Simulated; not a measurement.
# Surface energy of unrelaxed Ta(110) from slab energies linear in the number of layers

## What is wanted

Whether a film deposited on tantalum spreads or gathers into islands depends on the surface energy of the tantalum, along with those of the film and the interface. This memo obtains that energy for the (110) face of body-centred cubic Ta, the closest-packed face of that phase. It doesn't apply to the tetragonal β phase common in sputtered films.

The source is a set of computed total energies for slabs of 4, 5, 6, 8 and 10 layers, with all atoms on bulk sites. A slab of 13 layers was withheld from the fit to test it.

| quantity | symbol | value | unit | origin |
| --- | --- | --- | --- | --- |
| area of the surface cell (one atom a layer) | A | 7.747 | Å² | from the cell |
| layers of the withheld slab | N^* | 13 | – | setting of the series |
| reference energy a layer, taken off N times to keep the numbers short | e_ref | −9932.25 | eV | chosen round value near the bulk energy an atom |
| ΔE at 8 layers (from the table) | ΔE_8 | 2330.8 | meV | computed [1] |
| ΔE at 10 layers (from the table) | ΔE_10 | 2336.7 | meV | computed [1] |

[1] Computed: unnamed code, plane-wave DFT, PBE, built-in PAW.

Constants: e = 1.6022×10⁻¹⁹ C.

## The model

Suppose a slab is thick enough for its middle to be bulk-like and for its two faces not to feel each other. Each added layer then costs the bulk energy e_b, and the two equal faces of area A cost a fixed amount:

E(N) = 2γA + N e_b

The total energies are more than ten thousand times larger than the surface term, so a round reference energy is taken off for each layer:

ΔE(N) = E(N) − N e_ref = 2γA + N (e_b − e_ref)

The choice of e_ref changes only the slope. The intercept remains 2γA.

Taking e_b from a separate bulk run would be less safe. If that value were off by δ, γ would be off by −Nδ/2A, an error that grows with thickness. A slope taken from the slabs themselves avoids this drift.

## Least squares

Let u = N − ⟨N⟩ and w = ΔE − ⟨ΔE⟩, so that Σu = Σw = 0. For a line w = c + bu, the quantity to be made smallest is

Q = Σ(w − c − bu)²

Setting ∂Q/∂c = 0 gives c = 0, because both sums vanish. Setting ∂Q/∂b = 0 gives Σu(w − bu) = 0, hence

b = Σuw / Σu² = S_xy / S_xx

The intercept lies at N = 0, where u = −⟨N⟩:

2γA = ⟨ΔE⟩ − b⟨N⟩

Slab energies less N e_ref; u = N less its mean, w = ΔE less its mean; the sums of the last two columns are S_xx and S_xy (computed: unnamed code, plane-wave DFT, PBE, built-in PAW):

| row | N | ΔE (meV) | u | w | u² | u·w |
| --- | --- | --- | --- | --- | --- | --- |
| 1 | 4 | 2322.0 | −2.6 | −10.80 | 6.760 | 28.080 |
| 2 | 5 | 2339.3 | −1.6 | 6.50 | 2.560 | −10.400 |
| 3 | 6 | 2335.2 | −0.6 | 2.40 | 0.360 | −1.440 |
| 4 | 8 | 2330.8 | 1.4 | −2.00 | 1.960 | −2.800 |
| 5 | 10 | 2336.7 | 3.4 | 3.90 | 11.560 | 13.260 |
| sum | 33 | 11664.0 |  |  | 23.200 | 26.700 |
| mean | 6.6 | 2332.80 |  |  |  |  |

With the sums and means of the table,

b = 26.700 meV / 23.200 = 1.151 meV a layer

2γA = 2332.80 meV − 1.151 meV × 6.6 = 2325.20 meV

One electronvolt is 1.6022×10⁻¹⁹ J and one square metre is 10²⁰ Å², so

γ = 2325.20×10⁻³ × 1.6022×10⁻¹⁹ × 10²⁰ / (2 × 7.747) = 2.40 J/m²

Each layer of the cell holds one atom, so the cost per surface atom is

γA = 2325.20×10⁻³ eV / 2 = 1.16 eV

## Scatter and standard error

Residuals of the line, ΔE less (intercept + slope × N) (arithmetic):

| N | ΔE | line | residual |
| --- | --- | --- | --- |
| 4 | 2322.0 | 2329.80 | −7.80 |
| 5 | 2339.3 | 2330.95 | 8.35 |
| 6 | 2335.2 | 2332.11 | 3.09 |
| 8 | 2330.8 | 2334.41 | −3.61 |
| 10 | 2336.7 | 2336.71 | −0.01 |

Squaring the five residuals, adding them, dividing by 5 − 2 = 3 (two constants were fitted) and taking the root gives s = 7.1 meV.

If each energy carries an independent error of size s, the mean has variance s²/n. The slope is Σu ΔE / S_xx, with variance s²/S_xx. The two errors are uncorrelated because Σu = 0, so at N = 0 their variances add:

σ_a = s √(1/n + ⟨N⟩²/S_xx)

σ_a = 7.1 meV × √(1/5 + 6.6²/23.200) = 7.1 meV × 1.441 = 10.23 meV

The same conversion as before turns this into σ_γ = 0.011 J/m². The residuals of computed energies are misfit and numerical error, not random draws, so this is a guide to size without a confidence level.

The slabs of one, two and three layers were left out of the fit as too thin to be trusted with a bulk-like middle.

Further members of the series, neither fitted nor withheld (too thin for a bulk-like middle) (computed: unnamed code, plane-wave DFT, PBE, built-in PAW):

| N | ΔE (meV) | ΔE less the line (meV) |
| --- | --- | --- |
| 3 | 2335.1 | 6.4 |

The slab of three layers nevertheless lies no further from the line than the scatter of the fitted slabs. The slabs of one and two layers, which the table doesn't show, lie above the line by many times that scatter, the single layer by the most. The line therefore can't be carried down to them.

## The incremental method

The incremental method takes the bulk energy from two slabs only. For slabs of N and M layers,

2γA = ΔE(N) − N [ΔE(N) − ΔE(M)] / (N − M)

An error δ in the energy difference therefore enters 2γA multiplied by N/(N − M). For slabs one layer apart, that factor is N itself. The two thickest fitted slabs give

b_inc = (2336.7 − 2330.8) meV / (10 − 8) = 2.950 meV a layer

2γA = 2336.7 meV − 10 × 2.950 meV = 2307 meV

γ_inc = 2.307 × 1.6022×10⁻¹⁹ × 10²⁰ / (2 × 7.747) = 2.39 J/m²

The rounded surface energies look almost equal, but the intercepts differ by about 18 meV, nearly twice σ_a. The cause is visible in the residuals: the slab of 8 layers lies 3.61 meV below the line, and the method multiplies that by five.

Thinner pairs do worse. The slope is about 17 meV a layer from 4 to 5 layers and about −4 meV a layer from 5 to 6, and the two resulting surface energies differ by roughly 0.1 J/m². The method is erratic here, and the fitted line is the better choice.

## The slab of 13 layers

ΔE(13) = 2325.20 meV + 1.151 meV × 13 = 2340.2 meV

The total energy is this amount added to 13 × (−9932.25 eV). For the standard error, the distance from the centre of the data replaces ⟨N⟩, and the new slab brings its own scatter s²:

σ_pred = s √(1 + 1/n + (13 − ⟨N⟩)²/S_xx)

σ_pred = 7.1 meV × √(1 + 1/5 + 6.4²/23.200) = 12 meV

| step | symbol | value | unit |
| --- | --- | --- | --- |
| slope, e_b − e_ref | b | 1.151 | meV a layer |
| intercept, the cost of two faces | 2γA | 2325.20 | meV |
| scatter about the line | s | 7.1 | meV |
| surface energy | γ | 2.40 | J/m² |
| surface energy a surface atom | γA | 1.16 | eV |
| standard error of γ from the scatter | σ_γ | 0.011 | J/m² |
| slope from the two thickest fitted slabs alone | b_inc | 2.950 | meV a layer |
| surface energy by the incremental method | γ_inc | 2.39 | J/m² |
| predicted ΔE of the withheld slab | ΔE^* | 2340.2 | meV |
| standard error of a prediction at the withheld row | σ_pred | 12 | meV |

| quantity | model | reference value | unit | model less reference |
| --- | --- | --- | --- | --- |
| ΔE of the slab of 13 layers | 2340.2 | 2337.8 (a) | meV | +2.4 |

(a) Full calculation of the withheld slab, by the program, plane-wave DFT, PBE, built-in PAW.

The reference is a full calculation of the withheld slab at the same level, PBE in a plane-wave basis. The estimate is 2.4 meV too high, well inside σ_pred, so the two agree.

## The number to use, and how to improve it

For the unrelaxed face at the PBE level, γ is 2.40 J/m² with a fitting doubt of 0.011 J/m². That doubt covers only the scatter between slabs. In every run the program warned that the exchange-correlation potential is rough where the electron density is thin, as it is outside each face. An error there that is the same for all slabs would go into the intercept and leave no residual, and its size hasn't been tested. The doubt about real tantalum is larger than the fitting doubt, and agreement between two PBE energies doesn't reduce it. Relaxing the outer layers would lower γ, probably by no more than a few per cent on so close-packed a face. PBE usually understates the surface energies of metals, so the real value is more likely above 2.40 J/m² than below it.

Three calculations would help most:

- Relax the outer layers at every thickness.
- Repeat the whole series with a k mesh denser than 15×15×1, and watch the slabs of 4 and 5 layers, which have the largest residuals. Residuals that shrink come from sampling; residuals that stay have another source, such as standing waves across the film or the real-space grid.
- Repeat the series with a functional that performs better for metal surfaces.

A measurement on a clean (110) crystal would be the proper check. Values extrapolated from the surface tension of the liquid metal don't belong to a single face.

## What the agreement says about tantalum

The agreement supports a constant face energy more than it supports the particular slope. A flat line at the mean of the fitted energies would have missed the withheld slab by only 5.0 meV.

From three layers to thirteen, the cost of the two faces stays the same to within about 10 meV in more than 2 eV. Below three layers this fails: the slab of two layers costs clearly more than the line allows, and the single layer far more still. Films as thin as that can't be treated as bulk layers plus two separate faces, whereas a single layer between the two outer ones already brings the energy back to within the scatter. Strong metallic screening would fit so short a reach, but total energies alone don't show how the disturbance at a face fades from layer to layer, or what makes it fade. Standing waves across the film should still make the energy oscillate about the line, but the residuals leave room for no more than about 10 meV.

Wall times in the study that this comes from, which may hold more runs than are used here (SCF, PBE, Ta, k-mesh 15×15×1, cutoff 420 eV), all on 2 threads of Arm Neoverse N1, shared host:

| atoms | wall time |
| --- | --- |
| 1 | 15 s |
| 2 | 23 s |
| 3 | 37 s |
| 4 | 48 s |
| 5 | 64 s |
| 6 | 93 s |
| 8 | 2.8 min |
| 10 | 4.2 min |
| 13 | 7.3 min |
